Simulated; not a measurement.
# How many bands does the GW gap of WTe2/WTe2 (multilayer of trigonal-prismatic sheets) need?

Wanted: a G0W0 gap for WTe2/WTe2 (multilayer of trigonal-prismatic sheets) that is converged in bands and cutoff, or an estimate of the limit.

Main program and level: unnamed code; G0W0 on PBEsol, plane waves, PAW.

### 1. The structure

The cell holds 6 atoms: 2 W and 4 Te. Its edges and angles: a = 3.443 Å, b = 3.443 Å, c = 43.900 Å, α = 90.0°, β = 90.0°, γ = 120.0°. Regions: layer 1 (WTe2), 3 atoms (1 W and 2 Te); layer 2 (WTe2), 3 atoms (1 W and 2 Te). Vacuum lies along c.

As a file:

```cif
data_structure
_symmetry_space_group_name_H-M 'P 1'
_symmetry_Int_Tables_number 1
_cell_length_a 3.4430
_cell_length_b 3.4430
_cell_length_c 43.9000
_cell_angle_alpha 90.000
_cell_angle_beta 90.000
_cell_angle_gamma 120.000
_cell_volume 450.69
loop_
_atom_site_label
_atom_site_type_symbol
_atom_site_fract_x
_atom_site_fract_y
_atom_site_fract_z
_atom_site_occupancy
W1 W 0.33333 0.66667 0.42378 1
Te2 Te 0.66667 0.33333 0.46539 1
Te3 Te 0.66667 0.33333 0.38224 1
W4 W 0.66667 0.33333 0.57622 1
Te5 Te 0.33333 0.66667 0.61776 1
Te6 Te 0.33333 0.66667 0.53461 1
```

The structure was relaxed with PBEsol-D3(BJ). The runs that relaxed it are not among those shown. Spin-orbit coupling is left out unless a step names it. The default PAW set here is soft_2. Its files were made with PBE. The Coulomb interaction is cut off across the vacuum.

### 2. 239 empty bands, screening to 38 eV

G0W0 replaces the xc potential by the self-energy, built once from these orbitals. Only a window of levels is corrected, while the sums run over the empty bands that the input names.

input.yaml

```yaml
crystal:
  lattice:
    - [3.4430240808, 0.0, 0.0]
    - [-1.7215120404, 2.9817463198, 0.0]
    - [0.0, 0.0, 43.9]
  atoms:
    - { symbol: W, position: [0.3333333333, 0.6666666667, 0.4237814012] }
    - { symbol: Te, position: [0.6666666667, 0.3333333333, 0.4653932267] }
    - { symbol: Te, position: [0.6666666667, 0.3333333333, 0.3822374174] }
    - { symbol: W, position: [0.6666666667, 0.3333333333, 0.5762185988] }
    - { symbol: Te, position: [0.3333333333, 0.6666666667, 0.6177625826] }
    - { symbol: Te, position: [0.3333333333, 0.6666666667, 0.5346067733] }
  periodic: [true, true, false]
kpoints:
  mp_grid: { grid: [9, 9, 1] }
hamiltonian:
  xc: pbesol
scf:
  occupations: { method: fixed }
gw:
  n_empty_bands: 239
  ecut_chi: 38
  qp_bands: [v2, c2]
  qp_kpoints: band_edges
  screening: { model: contour_deformation }
```

On the command line:

```sh
dft run input.yaml --threads 3 --pin off --max-ram 92160MiB --backend cuda --events-out ev --progress --plain --runs-dir out --devices 1 --max-vram 13GiB
```

Numbers of over 12 decimals in the logs are rounded to 6 here.

The log of the run:

```text
GPUs: using 1 of 1 available (devices: 1).
Engine: dft, x86_64-unknown-linux-gnu
Pseudopotentials: kind: paw
Pseudopotential: W, paw, valence charge 14, recommended cutoff 420 eV (normal), W.paw
Pseudopotential: Te, paw, valence charge 16, recommended cutoff 420 eV (normal), Te.paw
Functional definition: PBEsol
  exchange = pbesol_x
  correlation = pbesol_c
device memory: the entry about to start is reckoned to put 4.6 GiB on a device that reports 52.0 GiB free (of which the cap on the GPU budget leaves the run 13.0 GiB)
GPU FFT provider: cuFFT
GPU libraries: cuBLAS 13.8.2, cuFFT 12.4.0, cuSOLVER 12.3.4
Crystal: 6 atoms, lattice volume = 450.687 Å³
Basis set: ecut = 420 eV, 8739 PW (Γ)
Bands: 56, of which v1, the nominal top of the filled ones, is band 46 counted from 1 (45 counted from 0)
Symmetry: 12 space group operations
Space group: P-3m1 (ITA 164), of the structure as read, at distance tolerance 7.7e-5 Å
k-points: 12 of 81
Non-local potential: W, projectors of the file, l = 0: 3, l = 1: 2, l = 2: 2, l = 3: 1
Non-local potential: Te, projectors of the file, l = 0: 2, l = 1: 2, l = 2: 2, l = 3: 2
PAW form: soft (Blöchl's): semilocal exchange-correlation on the pseudo side does not see the compensation charge
PAW frozen core: W, regenerated for the run's functional, and the local potential with it (the file was generated under x = pbe(κ = 0.804, μ = 0.219515), c = pbe(β = 0.066725))
PAW frozen core: Te, regenerated for the run's functional, and the local potential with it (the file was generated under x = pbe(κ = 0.804, μ = 0.219515), c = pbe(β = 0.066725))
PAW one-centre angular grid: W, 590 points (default); XC on 64 Gauss nodes
PAW one-centre angular grid: Te, 590 points (default); XC on 64 Gauss nodes
Initial density: superposition of atomic densities (neutral atoms: chi_scale 0, normalization atom), corrected by the library's trained network
Initial wavefunctions: pseudopotential atomic-orbital guess
GPU buffer pool allocated for 172800 grid points (all kernels)
GPU transforms: local potential and band sums: pruned to the plane-wave sphere, on 24×24×300
Functional: x = pbesol(κ = 0.804, μ = 0.123457), c = pbesol(β = 0.046)
SCF iter   1: F=—  HF=-48119.566787 eV  |F-HF|=—  |Δ(HF+E_count)|=         —  Δρ=2.81e-3  dr2=5.21e-2  ethr=1.77e-3  ⟨swp⟩=7.0  Hψ=3074  notcnv=0  defer=87
preconditioner: auto → Resta (q_TF=auto, 2.094 Å⁻¹)  ε∞=2.8  [insulator: Δε(μ)=0.927 eV  Ē_g=7.906 eV  n_scr=28 (ndim 8)  ℏωp=10.5 eV  f_vac=0.675  ε∞_Penn≈2.8  vacuum switching on, ρ_ref=4.5e-3 e/Å³]
SCF iter   2: F=—  HF=-48119.569784 eV  |F-HF|=—  |Δ(HF+E_count)|=   3.00e-3  Δρ=1.67e-3  dr2=8.25e-2  ethr=5.66e-5  ⟨swp⟩=5.3  Hψ=1568  notcnv=0  defer=96
SCF iter   3: F=—  HF=-48119.565884 eV  |F-HF|=—  |Δ(HF+E_count)|=   3.90e-3  Δρ=1.12e-3  dr2=1.53e-2  ethr=5.66e-5  ⟨swp⟩=4.1  Hψ=932  notcnv=0  defer=96
SCF iter   4: F=—  HF=-48119.566357 eV  |F-HF|=—  |Δ(HF+E_count)|=   4.72e-4  Δρ=4.26e-4  dr2=1.73e-3  ethr=1.66e-5  ⟨swp⟩=3.2  Hψ=941  notcnv=0  defer=96
SCF iter   5: F=—  HF=-48119.566527 eV  |F-HF|=—  |Δ(HF+E_count)|=   1.70e-4  Δρ=1.49e-4  dr2=3.12e-4  ethr=1.88e-6  ⟨swp⟩=3.1  Hψ=1017  notcnv=0  defer=95
SCF iter   6: F=—  HF=-48119.566544 eV  |F-HF|=—  |Δ(HF+E_count)|=   1.73e-5  Δρ=3.69e-5  dr2=9.69e-6  ethr=3.39e-7  ⟨swp⟩=3.0  Hψ=945  notcnv=0  defer=92
SCF iter   7: F=—  HF=-48119.566553 eV  |F-HF|=—  |Δ(HF+E_count)|=   8.42e-6  Δρ=1.60e-5  dr2=1.75e-6  ethr=1.05e-8  ⟨swp⟩=3.2  Hψ=1392  notcnv=0  defer=92
SCF iter   8: F=—  HF=-48119.566555 eV  |F-HF|=—  |Δ(HF+E_count)|=   2.04e-6  Δρ=3.93e-6  dr2=1.25e-7  ethr=1.90e-9  ⟨swp⟩=3.1  Hψ=1033  notcnv=0  defer=91
SCF iter   9: F=-48119.566555 eV  HF=-48119.566555 eV  |F-HF|=8.77e-9  |Δ(HF+E_count)|=   1.16e-7  Δρ=1.15e-6  dr2=6.59e-9  ethr=1.09e-10  ⟨swp⟩=22.3  Hψ=4042  notcnv=0
SCF 1 converged in 9 iterations: F = -48119.566555 eV  dr2 = 6.59e-9
  greatest PAW one-centre occupation: 1.000 electrons in one spin orbital (limit 2), on the W atom at site 3 (counted from 0), in its partial waves of l = 0
device memory: the entry about to start is reckoned to put 5.6 GiB (of the 5.7 GiB reckoned in all, the device holds 0.1 GiB already) on a device that reports 54.8 GiB free (of which the cap on the GPU budget leaves the run 12.9 GiB)
NSCF: frozen V_eff on 12 k-points
the band table was solved once the SCF had ended and its energy, with any forces and stress, was formed, with the checks that follow a solve (3660 applications of the Hamiltonian). They found nothing against the state; the energy, forces and stress were not computed again (output.eigenvalues in the input reference)
device memory: the entry about to start is reckoned to put 5.3 GiB on a device that reports 55.0 GiB free (of which the cap on the GPU budget leaves the run 13.0 GiB)
NSCF: frozen V_eff on 12 k-points
G₀W₀ screening: q 1/12
[... further progress lines ...]
device memory: the entry about to start is reckoned to put 1.4 GiB on a device that reports 50.7 GiB free (of which the cap on the GPU budget leaves the run 13.0 GiB)
NSCF: frozen V_eff on 1 k-points
SCF converged after 9 iterations
Free energy (F): -48119.566555 eV
Harris-Foulkes:  -48119.566555 eV  (|F-HF|=8.77e-9)
Internal energy: -48119.566555 eV  (E = F + TS)
E sigma→0 (E₀):  -48119.566555 eV
Fermi energy:    -4.546340 eV
--- Per-component energies (eV) ---
  E_band       = -2815.464544
  E_kinetic    = 1634.495785
  E_local      = -506008.353659  (includes V_loc(G=0)·N_el)
  E_nonlocal   = -1221.367859
  E_hartree    = 252729.383274
  E_xc         = -1027.872772
  E_vxc        = -899.291332  (∫ρ·V_xc dr)
  E_paw        = -35213.978037  (= ΣΔE_a)
  E_vpaw       = -1779.674626  (= ΣTr[D̂ρ^β])
  E_aug_tail   = -0.000874  (compensation charges beyond the density's cutoff)
  E_ewald      = 240986.184743
  E_core_change = 1.942845  (= ΣΔE_core)
  E_smearing   = -0.000000  (= −TS)
  E_closure    = 0.000000  (closes the sum)
  Σ components = -48119.566555   (vs F -48119.566555, Δ=0.00e0)
--- Band table (eV; the first three rows and the last of 12) ---
  k-point 0: bands = [... 42 lower, -5.4811, -5.4419, -5.4419, -4.5463, -1.4262 (-1.4262°), -1.4262 (-1.4262°), -1.2592 (-1.2592°), -1.2592 (-1.2592°), ... 6 higher]
  k-point 1: bands = [... 42 lower, -5.6984, -5.5445, -5.5064, -4.7027, -1.9899, -1.9279, -1.9116, -1.8142, ... 6 higher]
  k-point 2: bands = [... 42 lower, -5.8555, -5.7921, -5.7010, -5.4571, -3.0640, -2.7693, -2.2967, -2.2415, ... 6 higher]
  k-point 11: bands = [... 42 lower, -6.7034, -6.7034, -4.9005, -4.6241, -3.3330, -3.3330, -3.2098, -2.3955, ... 6 higher]
  ° read free of the cell's end (the report's vacuum.weakly_bound_levels)
--- G₀W₀: contour deformation, 7 samples at zero and on the imaginary axis and 2 off it, 81 q-points, 239 empty bands' worth ---
  eigenvalues of the whole cell's RPA ε∞ on this k-mesh (on a slab, of 1 + 4πα/V) = 1.2808, 6.6497, 6.6497; static W/v taken at q = 0 is 0.308022
  gw.qp_kpoints: band_edges: 10 of 12 stored k-points solved, in 1 pass; an edge of the gap read off the rows below is read off those points alone
    valence top: of the k-points left out ik 5 came nearest to being solved in a further pass, in band 46 (counted from 1, as in the quasiparticle table): it holds the edge there only if its correction is more favourable than any solved in that band by at least 0.562 eV; those differ by 0.136 eV
    conduction bottom: of the k-points left out ik 2 came nearest to being solved in a further pass, in band 47 (counted from 1, as in the quasiparticle table): it holds the edge there only if its correction is more favourable than any solved in that band by at least 0.524 eV; those differ by 0.140 eV
    ik  band        ε_KS         Σx   Σc(E_QP)       V_xc       Z   E_QP_lin       E_QP  E_QP is
     0    45     -5.4419   -19.7532     1.3432   -18.8659  0.7443    -4.9899    -4.9859  root
     0    46     -4.5463   -18.1080     0.8296   -17.6997  0.7533    -4.1278    -4.1250  root
     0    47     -1.4262   -12.7838    -3.4187   -17.0661  0.7425    -0.5343    -0.5626  root
     0    48     -1.4262   -12.7838    -3.4187   -17.0661  0.7425    -0.5343    -0.5626  root
     1    45     -5.5064   -17.9168     1.4221   -16.7675  0.7435    -5.2354    -5.2336  root
     1    46     -4.7027   -17.9149     0.9858   -17.3185  0.7557    -4.3158    -4.3132  root
     1    47     -1.9899   -12.4661    -3.4364   -16.7110  0.7403    -1.1560    -1.1815  root
     1    48     -1.9279   -12.7499    -3.4231   -17.0370  0.7479    -1.0337    -1.0639  root
     3    45     -5.4074   -17.7313     1.5294   -16.4917  0.7483    -5.1195    -5.1177  root
     3    46     -5.2512   -17.9830     1.4194   -16.8904  0.7492    -4.9266    -4.9244  root
     3    47     -3.1673   -13.4400    -3.3951   -17.6133  0.7418    -2.3689    -2.3891  root
     3    48     -2.8523   -13.2465    -3.5044   -17.5322  0.7386    -2.0474    -2.0710  root
     4    45     -5.1903   -16.7426     1.4841   -15.4959  0.7601    -4.9542    -4.9530  root
     4    46     -4.9234   -17.0026     1.3732   -15.9147  0.7629    -4.6396    -4.6381  root
     4    47     -2.7573   -13.4383    -3.6926   -17.9132  0.7340    -1.9499    -1.9749  root
     4    48     -2.7061   -15.9626    -3.7749   -20.6452  0.7205    -1.7615    -1.7984  root
     6    45     -5.3725   -18.4519     1.3397   -17.4609  0.7351    -5.0265    -5.0238  root
     6    46     -5.2387   -18.5367     1.2790   -17.6299  0.7393    -4.8694    -4.8665  root
     6    47     -3.5301   -13.0320    -2.9644   -16.7304  0.7517    -2.7812    -2.7961  root
     6    48     -3.0783   -13.0679    -3.2115   -17.0550  0.7460    -2.2828    -2.3027  root
     7    45     -5.2356   -17.2436     1.2135   -16.3156  0.7439    -4.9519    -4.9501  root
     7    46     -5.0681   -17.4794     1.1731   -16.6285  0.7472    -4.7479    -4.7459  root
     7    47     -3.2872   -13.8390    -3.2485   -17.8680  0.7426    -2.4878    -2.5068  root
     7    48     -2.8456   -13.7700    -3.4475   -18.0160  0.7368    -2.0225    -2.0471  root
[...]
10    45     -5.1416   -16.9879     0.8809   -16.4077  0.7379    -4.8428    -4.8409  root
    10    46     -4.8969   -17.4390     0.7514   -17.0506  0.7399    -4.5363    -4.5339  root
    10    47     -3.1430   -14.3018    -3.3169   -18.4212  0.7389    -2.3188    -2.3405  root
    10    48     -2.8960   -14.7535    -3.5389   -19.1384  0.7312    -2.0219    -2.0500  root
    11    45     -4.9005   -16.9729     0.6521   -16.6330  0.7393    -4.5900    -4.5883  root
    11    46     -4.6241   -17.5364     0.4980   -17.4267  0.7398    -4.2381    -4.2358  root
    11    47     -3.3330   -14.9959    -3.3291   -19.1973  0.7352    -2.4356    -2.4607  root
    11    48     -3.3330   -14.9959    -3.3291   -19.1973  0.7352    -2.4356    -2.4607  root
```

Run time: 45 s. Hardware: 1 × NVIDIA H100 80GB HBM3 (shared by 6 runs) with 3 threads of AMD EPYC 7R13 (Zen 3), shared host; peak memory 1.9 GiB; 60 s of CPU time.

The column dr2 measures how far the density is from self-consistency, as an energy; F and HF (Harris–Foulkes) agree once it is small.

Numbers from this step:

| Item | Value |
| --- | --- |
| bands summed | 285 |
| plane waves in the screening matrix | 243 |
| q-points in the mesh | 81 |
| G0W0 gap on the mesh | 1.269 eV |
| k of the valence top | 0, 0, 0 |
| k of the conduction bottom | 0.2222, 0.2222, 0 |
| starting gap on the mesh | 0.9584 eV |
| Z at the valence top | 0.7533 |
| Z at the conduction bottom | 0.7499 |
| least direct G0W0 gap on the computed points | 1.775 eV |

The gap on the mesh goes from 0.96 eV to 1.27 eV, a correction of +0.31 eV. Between the two edge states, bare exchange in place of the xc potential would open the gap by 4.09 eV, and correlation takes back 3.78 eV.

### 3. 599 empty bands, screening to 70 eV

Bands and screening cutoff are moved together, since each hides the error of the other.

Edit input.yaml of step 2 so:

```diff
@@ -19,5 +19,6 @@
   occupations: { method: fixed }
+  convergence: { dr2_threshold: 1.0e-10 }
 gw:
-  n_empty_bands: 239
-  ecut_chi: 38
+  n_empty_bands: 599
+  ecut_chi: 70.0
   qp_bands: [v2, c2]
```

The log of the run:

```text
GPUs: using 1 of 1 available (devices: 1).
[...]
GPU FFT provider: cuFFT
GPU libraries: cuBLAS 13.8.2, cuFFT 12.4.0, cuSOLVER 12.3.4
Crystal: 6 atoms, lattice volume = 450.687 Å³
Basis set: ecut = 420 eV, 8739 PW (Γ)
Bands: 56, of which v1, the nominal top of the filled ones, is band 46 counted from 1 (45 counted from 0)
Symmetry: 12 space group operations
[...]
k-points: 12 of 81
[...]
GPU buffer pool allocated for 172800 grid points (all kernels)
[...]
SCF iter   1: F=—  HF=-48119.566787 eV  |F-HF|=—  |Δ(HF+E_count)|=         —  Δρ=2.81e-3  dr2=5.21e-2  ethr=1.77e-3  ⟨swp⟩=7.0  Hψ=3074  notcnv=0  defer=87
[...]
SCF iter  13: F=-48119.566555 eV  HF=-48119.566555 eV  |F-HF|=3.64e-11  |Δ(HF+E_count)|=  1.75e-10  Δρ=1.84e-8  dr2=1.28e-11  ethr=1.00e-12  ⟨swp⟩=2.4  Hψ=1619  notcnv=0
SCF 1 converged in 13 iterations: F = -48119.566555 eV  dr2 = 1.28e-11
[...]
NSCF: frozen V_eff on 12 k-points
[...]
G₀W₀ screening: q 1/12
[... further progress lines ...]
[...]
SCF converged after 13 iterations
Free energy (F): -48119.566555 eV
[...]
Internal energy: -48119.566555 eV  (E = F + TS)
E sigma→0 (E₀):  -48119.566555 eV
Fermi energy:    -4.546095 eV
[...]
--- Band table (eV; the first three rows and the last of 12) ---
  k-point 0: bands = [... 42 lower, -5.4808, -5.4416, -5.4416, -4.5461, -1.4260 (-1.4260°), -1.4260 (-1.4260°), -1.2590 (-1.2590°), -1.2590 (-1.2590°), ... 6 higher]
  k-point 1: bands = [... 42 lower, -5.6982, -5.5442, -5.5062, -4.7024, -1.9896, -1.9277, -1.9114, -1.8139, ... 6 higher]
  k-point 2: bands = [... 42 lower, -5.8553, -5.7919, -5.7008, -5.4568, -3.0637, -2.7690, -2.2964, -2.2412, ... 6 higher]
  k-point 11: bands = [... 42 lower, -6.7032, -6.7032, -4.9003, -4.6239, -3.3328, -3.3328, -3.2095, -2.3953, ... 6 higher]
  ° read free of the cell's end (the report's vacuum.weakly_bound_levels)
[...]
bands read: the sum over 645 bands ends inside a degenerate multiplet in 2 slots, whose members it reads at an even weight; the widest, k=0: bands 645 to 646 (counted from 1) at 1/2 each
[...]
0    45     -5.4416   -19.7532     0.9771   -18.8659  0.7368    -5.3520    -5.3517  root
     0    46     -4.5461   -18.1080     0.4611   -17.6997  0.7459    -4.4933    -4.4932  root
     0    47     -1.4260   -12.7838    -3.7983   -17.0661  0.7346    -0.9339    -0.9419  root
     0    48     -1.4260   -12.7838    -3.7983   -17.0661  0.7346    -0.9339    -0.9419  root
     1    45     -5.5062   -17.9168     1.0933   -16.7675  0.7367    -5.5624    -5.5622  root
     1    46     -4.7024   -17.9149     0.6154   -17.3185  0.7486    -4.6834    -4.6834  root
     1    47     -1.9896   -12.4661    -3.7810   -16.7109  0.7333    -1.5160    -1.5258  root
     1    48     -1.9277   -12.7498    -3.7639   -17.0369  0.7410    -1.3946    -1.4045  root
[...]
11    45     -4.9003   -16.9728     0.3522   -16.6329  0.7326    -4.8880    -4.8880  root
    11    46     -4.6239   -17.5364     0.1732   -17.4267  0.7325    -4.5605    -4.5604  root
    11    47     -3.3328   -14.9959    -3.6664   -19.1973  0.7261    -2.7902    -2.7978  root
    11    48     -3.3328   -14.9959    -3.6664   -19.1973  0.7261    -2.7902    -2.7978  root
```

Wall time 98 s (1 × NVIDIA H100 80GB HBM3 (shared by 6 runs) with 3 threads); peak memory 3.2 GiB.

This step gave:

| Quantity | Value |
| --- | --- |
| bands summed | 645 |
| plane waves in the screening matrix | 629 |
| q-points in the mesh | 81 |
| G0W0 gap on the mesh | 1.338 eV |
| k of the valence top | 0, 0, 0 |
| k of the conduction bottom | 0.2222, 0.2222, 0 |
| starting gap on the mesh | 0.9584 eV |
| Z at the valence top | 0.7459 |
| Z at the conduction bottom | 0.7430 |
| least direct G0W0 gap on the computed points | 1.763 eV |

Against the run with 9×9×1 mesh, 239 empty bands, screening to 38 eV, the gap moves by +0.07 eV.

### 4. Convergence and cost

Times are wall times on 1 × NVIDIA H100 80GB HBM3 (shared by 6 runs) with 3 threads of AMD EPYC 7R13 (Zen 3), shared host, good to a factor of about two.

| mesh | files | frequency | bands summed | cutoff (eV) | start (eV) | G0W0 (eV) | time | host memory (GiB) |
| --- | --- | --- | --- | --- | --- | --- | --- | --- |
| 9×9×1 | default PAW | contour deformation | 285 | 38 | 0.958 | 1.269 | 45 s | 1.9 |
| 9×9×1 | default PAW | contour deformation | 645 | 70 | 0.958 | 1.338 | 98 s | 3.2 |

How the two edges are built up, in eV (the quasiparticle level is the starting level plus Σx plus Σc less Vxc):

| run | edge | start | Σx | Σc | Vxc | Z | QP |
| --- | --- | --- | --- | --- | --- | --- | --- |
| 285 bands | valence top | -4.55 | -18.11 | 0.83 | -17.70 | 0.75 | -4.12 |
| 285 bands | conduction bottom | -3.59 | -13.44 | -2.95 | -17.12 | 0.75 | -2.86 |
| 645 bands | valence top | -4.55 | -18.11 | 0.46 | -17.70 | 0.75 | -4.49 |
| 645 bands | conduction bottom | -3.59 | -13.44 | -3.25 | -17.12 | 0.74 | -3.16 |

### 5. Outcome

```json
{
 "285 bands, 38 eV": "1.269 eV",
 "645 bands, 70 eV": "1.338 eV",
 "estimated limit in bands and cutoff": "1.39 eV",
 "mesh and start": "9×9×1, PBEsol"
}
```

What this shows: A line in one over the bands through the two rungs gives 1.39 eV, +0.05 eV from the top rung; with two points alone it is an unchecked estimate. The rungs stand 0.12 eV (285 bands) and 0.05 eV (645 bands) from it. From 285 to 645 bands the gap moves by +0.07 eV while the time grows 2.2-fold. Σc changes by −0.37 eV at the valence top and −0.30 eV at the conduction bottom, so the levels themselves move more than the gap between them. The 9×9×1 mesh misses a band edge: over a band path and its finer mesh (run apart) the PBEsol gap is 0.84 eV, so the G0W0 gap over the zone may lie about 0.12 eV below its value on the mesh. The mesh in the plane is coarse for a sheet; gap and any exciton binding can still move on denser ones. The many-body steps are scalar-relativistic: spin-orbit coupling is not in them.

[Paths, hosts, dates, memory and timing lines, banners, echoed tables and standing remarks are left out of the program output.]

[Logs are printed without paths, hosts, clocks, repeated set-up lines and the standing remarks that a program may print on its own settings, such as how far it seeks lower states.]

[Runs of the session that timed out or met a known fault of the program may be left out.]

[Cells called generated may have been cut or substituted from an entry of the Crystallography Open Database or the Materials Project.]

[Hosts, paths, dates, database ids (printed as entryN), source tags and the programs' standing remarks are cut or masked in the printed files.]
